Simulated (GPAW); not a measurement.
## Work function of 1T-PdS2 monolayer at several levels

Wanted: work functions and dipole of 1T-PdS2 monolayer, with the cost of each level. Where a layer proves gapped, the work function hangs on where the smearing puts the Fermi level, and the band edges take its place.

Method: GPAW, PAW setups; layer in a repeated cell with vacuum, relaxation of atoms and in-plane cell, in the first sound run; inputs show where later runs differ, in GPAW 26.7.0.

**1. The structure**

The cell holds 3 atoms: 2 S and 1 Pd. Cell: a = 3.550 Å, b = 3.550 Å, c = 20.178 Å, α = 90.0°, β = 90.0°, γ = 120.0°. Vacuum lies along c.

**2. Relaxing the atoms**

Forces are removed first; all later runs use this geometry.

File run.py:

```python
import json
import numpy as np
from ase import Atoms
from ase.filters import FrechetCellFilter
from ase.optimize import BFGS
from gpaw import GPAW, PW

slab = Atoms(
    ['S', 'Pd', 'S'],
    positions=[
        [1.77500, 1.02480, 9.00000],
        [0.00000, 0.00000, 10.08913],
        [-0.00000, 2.04959, 11.17826]],
    cell=[[3.55, 0.0, 0.0], [-1.775, 3.07439, 0.0], [0.0, 0.0, 20.1783]],
    pbc=[True, True, True])

slab.calc = GPAW(mode=PW(600), xc='PBE', kpts={'size': (9, 9, 1), 'gamma': True},
                 occupations={'name': 'fermi-dirac', 'width': 0.05}, nbands='160%',
                 convergence={'density': 1e-05}, maxiter=200,
                 symmetry={'tolerance': 1e-3}, txt='slab.txt')
result = {}
# The in-plane cell is free; stress needs a cell that repeats along all three vectors
path = []
opt = BFGS(FrechetCellFilter(slab, mask=[1, 1, 0, 0, 0, 1]), maxstep=0.2)
opt.attach(lambda: path.append((slab.get_potential_energy(), slab.positions.tolist(), slab.get_forces().tolist())))
result['relaxed'] = bool(opt.run(fmax=0.02, steps=45))
result['path'] = path
result['cell'] = slab.cell.tolist()
print('in-plane lattice', slab.cell.cellpar().round(4)[[0, 1, 5]])
energy = slab.get_potential_energy()
fermi = slab.calc.get_fermi_level()
v = slab.calc.get_electrostatic_potential().mean((0, 1)) - fermi
n = slab.calc.get_pseudo_density().mean((0, 1))
L = slab.cell[2, 2]
z = np.arange(len(v)) * L / len(v)
low, high = slab.positions[:, 2].min(), slab.positions[:, 2].max()
below, above = np.interp([low - 6.8, high + 6.8], z, v)
slopes = [np.interp(x, z, np.gradient(v, z)) for x in (low - 6.8, high + 6.8)]
eps = np.array([[slab.calc.get_eigenvalues(k, s) for k in range(len(slab.calc.get_ibz_k_points()))]
                for s in range(slab.calc.get_number_of_spins())]) - fermi
top, bottom = eps[eps < 0].max(), eps[eps > 0].min()
dipole = slab.get_dipole_moment()[2]
print(f'energy {energy:.4f} eV, Fermi level {fermi:.4f} eV, dipole {dipole:.5f} e A')
print(f'potential 6.8 A off the faces, from the Fermi level: lower {below:.4f} eV, upper {above:.4f} eV')
print(f'slope of the potential there: lower {slopes[0]:.5f}, upper {slopes[1]:.5f} eV/A')
print(f'nearest levels on the mesh: {top:.4f} and {bottom:.4f} eV')
print('magnetic moment', round(slab.get_magnetic_moment(), 3))
result.update(energy=energy, fermi=fermi, dipole=dipole, below=below, above=above, slopes=slopes, edges=[top, bottom],
              z=z.tolist(), v=v.tolist(), n=n.tolist(), positions=slab.positions.tolist(),
              forces=slab.get_forces(apply_constraint=False).tolist(), moments=slab.get_magnetic_moments().tolist())
json.dump(result, open('result.json', 'w'))
```

On the command line:

```bash
$ OMP_NUM_THREADS=1 OPENBLAS_NUM_THREADS=1 python run.py
```

Output:

```text
Step          Energy          fmax
BFGS:    0      -12.289814        1.841008
BFGS:    1      -12.419352        1.309716
BFGS:    2      -12.540872        0.345193
BFGS:    3      -12.546834        0.240983
BFGS:    4      -12.551720        0.302644
BFGS:    5      -12.559879        0.312459
BFGS:    6      -12.567095        0.210748
BFGS:    7      -12.570273        0.069896
BFGS:    8      -12.570722        0.012256
in-plane lattice [  3.5537   3.5537 120.    ]
energy -12.5707 eV, Fermi level -2.7037 eV, dipole -0.00038 e A
potential 6.8 A off the faces, from the Fermi level: lower 5.7265 eV, upper 5.7277 eV
slope of the potential there: lower -0.00030, upper -0.00032 eV/A
nearest levels on the mesh: -0.6207 and 0.6066 eV
magnetic moment 0.0
```

It took 12 min on 1 thread of Arm Neoverse N1, shared host; peak memory 0.39 GiB.

Numbers from this step:

```
dipole along the normal                    : -3.75e-4 e·Å
levels nearest the Fermi level on the mesh : -0.6207, 0.6066 eV from the Fermi level
```

Table of electrostatic potential energy of an electron (without an applied field's), less the Fermi level, planar mean by z:

```csv
z (Å),"electrostatic potential energy of an electron (without an applied field's), less the Fermi level, planar mean (eV)"
0,5.73
1,5.73
2,5.73
3,5.73
4,5.73
5,5.73
6,5.72
7,5.58
8,2.70
9,-13.3
10,-13.6
11,-9.60
12,0.565
13,5.49
14,5.72
15,5.73
16,5.73
17,5.73
18,5.73
19,5.73
20,5.73
```

Table of pseudo valence density, planar mean by z:

```
z (Å)  pseudo valence density, planar mean (e/Å³)
  5.5                                      8.2e-5
  6.0                                      3.5e-4
  6.5                                     0.00158
  7.0                                     0.00736
  7.5                                      0.0352
  8.0                                       0.150
  8.5                                       0.332
  9.0                                       0.403
  9.5                                       0.611
 10.0                                        1.61
 10.5                                       0.872
 11.0                                       0.472
 11.5                                       0.336
 12.0                                       0.223
 12.5                                      0.0607
 13.0                                      0.0128
 13.5                                     0.00271
 14.0                                      6.0e-4
 14.5                                      1.4e-4
```

The relaxation lowered the energy of the cell by 0.281 eV (energies extrapolated to zero smearing; the optimiser's log prints free energies). The largest force left on a free atom is 0.012 eV/Å.

**3. Plane waves, PBE**

With the geometry fixed, the planar mean of the potential gives the vacuum level on each side.

This step: GPAW, PAW setups; slab in vacuum (GPAW 26.7.0).

The cell differs from the one that the last finished run ended in (c 20.178 → 20.491 Å).

Changes to run.py since step 2:

```diff
@@ -3,4 +3,2 @@
 from ase import Atoms
-from ase.filters import FrechetCellFilter
-from ase.optimize import BFGS
 from gpaw import GPAW, PW
@@ -10,21 +8,14 @@
     positions=[
-        [1.77500, 1.02480, 9.00000],
-        [0.00000, 0.00000, 10.08913],
-        [-0.00000, 2.04959, 11.17826]],
-    cell=[[3.55, 0.0, 0.0], [-1.775, 3.07439, 0.0], [0.0, 0.0, 20.1783]],
-    pbc=[True, True, True])
+        [1.77683, 1.02586, 9.00000],
+        [-0.00000, -0.00000, 10.24574],
+        [-0.00000, 2.05171, 11.49148]],
+    cell=[[3.55367, 0.0, 0.0], [-1.77683, 3.07757, 0.0], [0.0, 0.0, 20.4915]],
+    pbc=[True, True, False])
 
-slab.calc = GPAW(mode=PW(600), xc='PBE', kpts={'size': (9, 9, 1), 'gamma': True},
+slab.calc = GPAW(mode=PW(400), xc='PBE', kpts={'size': (9, 9, 1), 'gamma': True},
                  occupations={'name': 'fermi-dirac', 'width': 0.05}, nbands='160%',
                  convergence={'density': 1e-05}, maxiter=200,
+                 poissonsolver={'dipolelayer': 'xy'},
                  symmetry={'tolerance': 1e-3}, txt='slab.txt')
 result = {}
-# The in-plane cell is free; stress needs a cell that repeats along all three vectors
-path = []
-opt = BFGS(FrechetCellFilter(slab, mask=[1, 1, 0, 0, 0, 1]), maxstep=0.2)
-opt.attach(lambda: path.append((slab.get_potential_energy(), slab.positions.tolist(), slab.get_forces().tolist())))
-result['relaxed'] = bool(opt.run(fmax=0.02, steps=45))
-result['path'] = path
-result['cell'] = slab.cell.tolist()
-print('in-plane lattice', slab.cell.cellpar().round(4)[[0, 1, 5]])
 energy = slab.get_potential_energy()
```

Output:

```text
energy -12.5065 eV, Fermi level -2.7507 eV, dipole -0.00017 e A
potential 6.8 A off the faces, from the Fermi level: lower 5.7271 eV, upper 5.7302 eV
slope of the potential there: lower -0.00003, upper 0.00003 eV/A
nearest levels on the mesh: -0.6218 and 0.6075 eV
magnetic moment 0.0
```

Run time: 56 s. Hardware: 1 thread; peak memory 0.2 GiB.

Numbers from this step:

- dipole along the normal: -1.68e-4 e·Å
- levels nearest the Fermi level on the mesh: -0.6218, 0.6075 eV from the Fermi level
- upper work function: 5.730 eV
- lower work function: 5.727 eV
- upper ionisation energy: 6.352 eV

Electrostatic potential energy of an electron (without an applied field's), less the Fermi level, planar mean against z:

| z (Å) | electrostatic potential energy of an electron (without an applied field's), less the Fermi level, planar mean (eV) |
| --- | --- |
| 0.0 | 5.73 |
| 0.5 | 5.73 |
| 1.0 | 5.73 |
| 1.5 | 5.73 |
| 2.0 | 5.73 |
| 2.5 | 5.73 |
| 3.0 | 5.73 |
| 3.5 | 5.73 |
| 4.0 | 5.73 |
| 4.5 | 5.73 |
| 5.0 | 5.73 |
| 5.5 | 5.73 |
| 6.0 | 5.72 |
| 6.5 | 5.71 |
| 7.0 | 5.64 |
| 7.5 | 5.32 |
| 8.0 | 3.86 |
| 8.5 | -2.57 |
| 9.0 | -14.5 |
| 9.5 | -7.31 |
| 10.0 | -11.7 |
| 10.5 | -11.5 |
| 11.0 | -7.40 |
| 11.5 | -14.5 |
| 12.0 | -2.38 |
| 12.5 | 3.91 |
| 13.0 | 5.34 |
| 13.5 | 5.64 |
| 14.0 | 5.71 |
| 14.5 | 5.73 |
| 15.0 | 5.73 |
| 15.5 | 5.73 |
| 16.0 | 5.73 |
| 16.5 | 5.73 |
| 17.0 | 5.73 |
| 17.5 | 5.73 |
| 18.0 | 5.73 |
| 18.5 | 5.73 |
| 19.0 | 5.73 |
| 19.5 | 5.73 |
| 20.0 | 5.73 |

The pseudo valence density, planar mean by z:

z (Å), pseudo valence density, planar mean (e/Å³) and a bar:
```
      5.5       0.00 
      6.0       0.00 
      6.5       0.00 
      7.0       0.00 
      7.5       0.02 #
      8.0       0.10 ##
      8.5       0.29 #######
      9.0       0.35 ########
      9.5       0.52 ############
     10.0       1.29 ##############################
     10.5       1.27 #############################
     11.0       0.52 ############
     11.5       0.34 ########
     12.0       0.29 #######
     12.5       0.10 ##
     13.0       0.02 
     13.5       0.00 
     14.0       0.00 
     14.5       0.00 
     15.0       0.00
```

The layer is gapped, so the Fermi level lies somewhere inside the gap, set by smearing and numerics, and these work functions are no property of the material; the band edges below the vacuum level are. The potential is flat to 3.0e-5 eV/Å where it is read, so the vacuum is wide enough.

**4. OptPBE vdW: xc = "optPBE-vdW"**

The same geometry under optPBE-vdW, to see how far the functional moves the levels against the vacuum (the van der Waals functionals take revPBE setups).

Changes to run.py since step 3:

```diff
@@ -14,3 +14,3 @@
 
-slab.calc = GPAW(mode=PW(400), xc='PBE', kpts={'size': (9, 9, 1), 'gamma': True},
+slab.calc = GPAW(mode=PW(400), xc='optPBE-vdW', kpts={'size': (9, 9, 1), 'gamma': True},
                  occupations={'name': 'fermi-dirac', 'width': 0.05}, nbands='160%',
```

Output:

```text
energy -37.8221 eV, Fermi level -2.9507 eV, dipole -0.00017 e A
potential 6.8 A off the faces, from the Fermi level: lower 5.9724 eV, upper 5.9755 eV
slope of the potential there: lower -0.00003, upper 0.00003 eV/A
nearest levels on the mesh: -0.6041 and 0.5963 eV
magnetic moment 0.0
```

It took 80 s on 1 thread; peak memory 0.35 GiB.

This step gave:

* levels nearest the Fermi level on the mesh: -0.6041, 0.5963 eV from the Fermi level
* upper work function: 5.975 eV
* lower work function: 5.972 eV
* upper ionisation energy: 6.580 eV

Table of electrostatic potential energy of an electron (without an applied field's), less the Fermi level, planar mean by z:

```csv
z (Å),"electrostatic potential energy of an electron (without an applied field's), less the Fermi level, planar mean (eV)"
0,5.97
1,5.97
2,5.97
3,5.97
4,5.97
5,5.97
6,5.97
7,5.86
8,4.01
9,-14.4
10,-11.6
11,-7.36
12,-2.29
13,5.54
14,5.95
15,5.97
16,5.98
17,5.98
18,5.98
19,5.98
20,5.98
```

Pseudo valence density, planar mean against z:

z (Å), pseudo valence density, planar mean (e/Å³) and a bar:
```
      5.5       0.00 
      6.0       0.00 
      6.5       0.00 
      7.0       0.00 
      7.5       0.02 #
      8.0       0.10 ##
      8.5       0.29 #######
      9.0       0.35 ########
      9.5       0.52 ############
     10.0       1.29 ##############################
     10.5       1.27 #############################
     11.0       0.52 ############
     11.5       0.34 ########
     12.0       0.29 #######
     12.5       0.10 ##
     13.0       0.02 
     13.5       0.00 
     14.0       0.00 
     14.5       0.00 
     15.0       0.00
```

Force by atom:

```csv
atom,x (eV/Å),y (eV/Å),z (eV/Å),size
S1,0.000,0.000,-0.462,0.462
Pd2,0.000,0.000,0.000,0.000
S3,0.000,0.000,0.462,0.462
```

The highest filled level lies 0.604 eV under the Fermi level, so the ionisation energy from the upper face is 5.975 + 0.604 = 6.580 eV, against 6.352 eV in the base run.

**5. Self-consistent run: xc = "LDA"**

The same geometry under LDA, to see how far the functional moves the levels against the vacuum.

Changes to run.py since step 4:

```diff
@@ -14,3 +14,3 @@
 
-slab.calc = GPAW(mode=PW(400), xc='optPBE-vdW', kpts={'size': (9, 9, 1), 'gamma': True},
+slab.calc = GPAW(mode=PW(400), xc='LDA', kpts={'size': (9, 9, 1), 'gamma': True},
                  occupations={'name': 'fermi-dirac', 'width': 0.05}, nbands='160%',
```

Output:

```text
energy -15.0240 eV, Fermi level -2.9767 eV, dipole -0.00017 e A
potential 6.8 A off the faces, from the Fermi level: lower 5.9498 eV, upper 5.9529 eV
slope of the potential there: lower -0.00003, upper 0.00003 eV/A
nearest levels on the mesh: -0.5924 and 0.5785 eV
magnetic moment 0.0
```

The job ended after 55 s (1 thread; peak memory 0.19 GiB).

This step gave:

| Quantity | Value |
| --- | --- |
| levels nearest the Fermi level on the mesh | -0.5924, 0.5785 eV from the Fermi level |
| upper work function | 5.953 eV |
| lower work function | 5.950 eV |
| upper ionisation energy | 6.545 eV |

The electrostatic potential energy of an electron (without an applied field's), less the Fermi level, planar mean by z:

```
z (Å)  electrostatic potential energy of an electron (without an applied field's), less the Fermi level, planar mean (eV)
  0.0                                                                                                                5.95
  0.5                                                                                                                5.95
  1.0                                                                                                                5.95
  1.5                                                                                                                5.95
  2.0                                                                                                                5.95
  2.5                                                                                                                5.95
  3.0                                                                                                                5.95
  3.5                                                                                                                5.95
  4.0                                                                                                                5.95
  4.5                                                                                                                5.95
  5.0                                                                                                                5.95
  5.5                                                                                                                5.95
  6.0                                                                                                                5.95
  6.5                                                                                                                5.93
  7.0                                                                                                                5.86
  7.5                                                                                                                5.54
  8.0                                                                                                                4.07
  8.5                                                                                                               -2.37
  9.0                                                                                                               -14.2
  9.5                                                                                                               -7.04
 10.0                                                                                                               -11.4
 10.5                                                                                                               -11.3
 11.0                                                                                                               -7.13
 11.5                                                                                                               -14.2
 12.0                                                                                                               -2.18
 12.5                                                                                                                4.11
 13.0                                                                                                                5.56
 13.5                                                                                                                5.87
 14.0                                                                                                                5.93
 14.5                                                                                                                5.95
 15.0                                                                                                                5.95
 15.5                                                                                                                5.95
 16.0                                                                                                                5.95
 16.5                                                                                                                5.95
 17.0                                                                                                                5.95
 17.5                                                                                                                5.95
 18.0                                                                                                                5.95
 18.5                                                                                                                5.95
 19.0                                                                                                                5.95
 19.5                                                                                                                5.95
 20.0                                                                                                                5.95
```

The highest filled level lies 0.592 eV under the Fermi level, so the ionisation energy from the upper face is 5.953 + 0.592 = 6.545 eV, against 6.352 eV in the base run.

**6. Self-consistent run: xc = "RPBE"**

The same geometry under RPBE, to see how far the functional moves the levels against the vacuum.

Changes to run.py since step 5:

```diff
@@ -14,3 +14,3 @@
 
-slab.calc = GPAW(mode=PW(400), xc='LDA', kpts={'size': (9, 9, 1), 'gamma': True},
+slab.calc = GPAW(mode=PW(400), xc='RPBE', kpts={'size': (9, 9, 1), 'gamma': True},
                  occupations={'name': 'fermi-dirac', 'width': 0.05}, nbands='160%',
```

Output:

```text
energy -11.2743 eV, Fermi level -2.6619 eV, dipole -0.00017 e A
potential 6.8 A off the faces, from the Fermi level: lower 5.6388 eV, upper 5.6419 eV
slope of the potential there: lower -0.00003, upper 0.00003 eV/A
nearest levels on the mesh: -0.6367 and 0.6216 eV
magnetic moment 0.0
```

The job ended after 57 s (1 thread; peak memory 0.2 GiB).

Numbers from this step:

```
levels nearest the Fermi level on the mesh : -0.6367, 0.6216 eV from the Fermi level
upper work function                        : 5.642 eV
lower work function                        : 5.639 eV
upper ionisation energy                    : 6.279 eV
```

The highest filled level lies 0.637 eV under the Fermi level, so the ionisation energy from the upper face is 5.642 + 0.637 = 6.279 eV, against 6.352 eV in the base run.

[end of part 1 of 2]

[Logs are printed without paths, hosts, clocks, repeated set-up lines and the standing remarks that a program may print on its own settings, such as how far it seeks lower states.]

[Hosts, paths, dates, database ids (printed as entryN), source tags and the programs' standing remarks are cut or masked in the printed files.]
